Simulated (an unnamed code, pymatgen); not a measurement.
**What cell gives these lines?**

The list is the powder pattern of one crystalline phase, taken with neutrons of λ = 1.622 Å (absorption by Ir left out). It contains Ir, Sr and S.

Calculated pattern (pymatgen): kinematic powder neutron diffraction, constant wavelength, bound coherent scattering lengths of natural elements, Lorentz factor 1/(sin² θ cos θ), nuclear scattering alone, isotropic B of 0.59 Å² (Ir), 0.98 Å² (Sr) and 1.29 Å² (S). Listed are lines of intensity 0.5 or more between 10° and 90°.

```csv
2θ (°),d (Å),I
19.608,4.7628,19.0
27.869,3.3678,100.0
34.307,2.7498,4.5
39.821,2.3814,76.8
44.760,2.1300,15.5
49.302,1.9444,67.3
57.582,1.6839,76.0
61.439,1.5876,11.1
65.158,1.5061,41.1
68.769,1.4360,2.7
72.294,1.3749,33.8
75.750,1.3210,6.4
79.155,1.2729,60.7
85.861,1.1907,19.4
89.187,1.1552,10.5
```

Find the lattice, the cell and the symmetry.

Take 1/d² = (2 sin θ/λ)² for each line. The values are whole multiples N of one number, 0.044083 Å⁻², so the metric is cubic with N = h² + k² + l².

```
2θ (°)  1/d² (Å⁻²)   N       hkl  a = d√N (Å)
19.608     0.04408   1       100       4.7628
27.869     0.08817   2       110       4.7627
34.307     0.13225   3       111       4.7628
39.821     0.17633   4       200       4.7629
44.760     0.22041   5       210       4.7629
49.302     0.26450   6       211       4.7628
57.582     0.35266   8       220       4.7628
61.439     0.39675   9  221, 300       4.7628
65.158     0.44083  10       310       4.7628
68.769     0.48491  11       311       4.7628
72.294     0.52900  12       222       4.7628
75.750     0.57307  13       320       4.7628
79.155     0.61717  14       321       4.7628
85.861     0.70533  16       400       4.7628
89.187     0.74941  17  322, 410       4.7628
```

Cell: a = 4.7628 Å; volume 108.0 Å³.

In the true structure no condition holds for general hkl: the lattice is primitive. The space group sets no further condition on zones or rows. Absences alone leave P23, Pm-3, P432, P-43m and Pm-3m; intensities must choose among them.

The lines alone don't give the cell's content. In the model, 1 formula unit of SrIrS3 fills the cell, 21.6 Å³ a site, density 5.78 g/cm³.

The pattern was computed from this structure, SrIrS3, Pm-3m (no. 221):

```
site  atom    x    y    z
  1b    Ir  1/2  1/2  1/2
  1a    Sr    0    0    0
  3c     S  1/2  1/2    0
```

The structure is made up (other elements in a known structure type) and was relaxed with DFT (PBE) in that symmetry; it need not be stable.

Wall times of the underlying runs (SrIrS3), all on 4 threads of Intel Xeon 6975P-C (Granite Rapids), shared host:

| program | run | level | atoms | k-mesh | cutoff | wall time |
| --- | --- | --- | --- | --- | --- | --- |
| pymatgen | neutron powder pattern | – | – | – | – | 1.1 s |
| unnamed code | cell relaxation | PBE | 5 | 6×6×6 | 420 eV | 8.6 s |

[Logs are printed without paths, hosts, clocks, repeated set-up lines and the standing remarks that a program may print on its own settings, such as how far it seeks lower states.]

[A formula made up here can match a known compound.]
